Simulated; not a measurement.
# K2AlInO4 (built on the sites of a database entry of KAlO2), mode at Γ of 87.8i cm⁻¹, pattern of space group no. 44: energy from the parent against largest atomic shift, fitted and tested on a withheld row

System: K2AlInO4 (built on the sites of a database entry of KAlO2), mode at Γ of 87.8i cm⁻¹, pattern of space group no. 44, 2 K, 1 Al, 1 In and 4 O in the cell. Cell as run: a = 6.087, b = 6.087, c = 6.087 Å, angles 60.0, 60.0, 60.0°, 8 atoms. From the study “K2AlInO4 (built on the sites of a database entry of KAlO2): following an unstable mode”.

Method: DFT PBEsol, scalar-relativistic, plane waves, PseudoDojo norm-conserving pseudopotentials. Settings shared by all rows: cutoff 1142.88 eV, 6×6×6 k-mesh. Each path keeps the symmetry of its pattern, so a lower phase may lie along a pattern not tried. The starting cell was built on a prototype and not taken from a measurement, so the phase need not exist.

The table, with one value held back:

| largest atomic shift (Å) | energy from the parent (meV/atom) |
| --- | --- |
| 0 | 0.00 |
| 0.04 | -0.33 |
| 0.08 | ? |
| 0.14 | -4.00 |
| 0.22 | -9.62 |
| 0.32 | -19.22 |
| 0.45 | -32.93 |
| 0.6 | -39.26 |

Q: What energy from the parent should the row at largest atomic shift = 0.08 Å hold? Fit a suitable law to the other rows.

**Law.** Measured from the parent, where it is zero, the energy is expanded in even powers of the amplitude, as for a mode whose two signs are alike. In symbols, E = c2 u² + c4 u⁴ + c6 u⁶, with energy from the parent in meV/atom.

**Fit.** Least squares on 6 rows gives c2 = -206.54, c4 = 147.85 and c6 = 341.488.

| largest atomic shift (Å) | computed | fit | computed − fit |
| --- | --- | --- | --- |
| 0.04 | -0.33 | -0.330 | 0.000 |
| 0.14 | -4.00 | -3.989 | -0.011 |
| 0.22 | -9.62 | -9.611 | -0.009 |
| 0.32 | -19.22 | -19.233 | 0.013 |
| 0.45 | -32.93 | -32.926 | -0.004 |
| 0.6 | -39.26 | -39.261 | 0.001 |

The quadratic term is negative, so the parent is unstable along this mode; the fit's minimum lies at u = 0.572 Å, 39.8 meV/atom down.

**Prediction.** At largest atomic shift = 0.08 Å the law predicts -1.316 meV/atom. The computed value is -1.32 meV/atom, within one unit of its last digit of the prediction. The row lies between fitted rows, so this is an interpolation. The miss is of the size of the rounding of the printed values.

Wall times in the study that this comes from, which may hold more runs than are used here (PBEsol, K2AlInO4, 8 atoms, cutoff 1142.9 eV), all on 8 threads of Arm Neoverse V2, shared host:

| run | k-mesh | runs | wall time |
| --- | --- | --- | --- |
| SCF | 4×4×4 | 1 | 2 s |
| cell relaxation | 4×4×4 | 1 | 18 s |
| cell relaxation | 6×6×6 | 11 | 12 s to 3.3 min each |
| DFPT phonons | 6×6×6 | 2 | 3.7 to 7.7 min each |
| SCF | 6×6×6 | 43 | 4.8 to 64 s each |

[Hosts, paths, dates, database ids (printed as entryN), source tags and the programs' standing remarks are cut or masked in the printed files.]
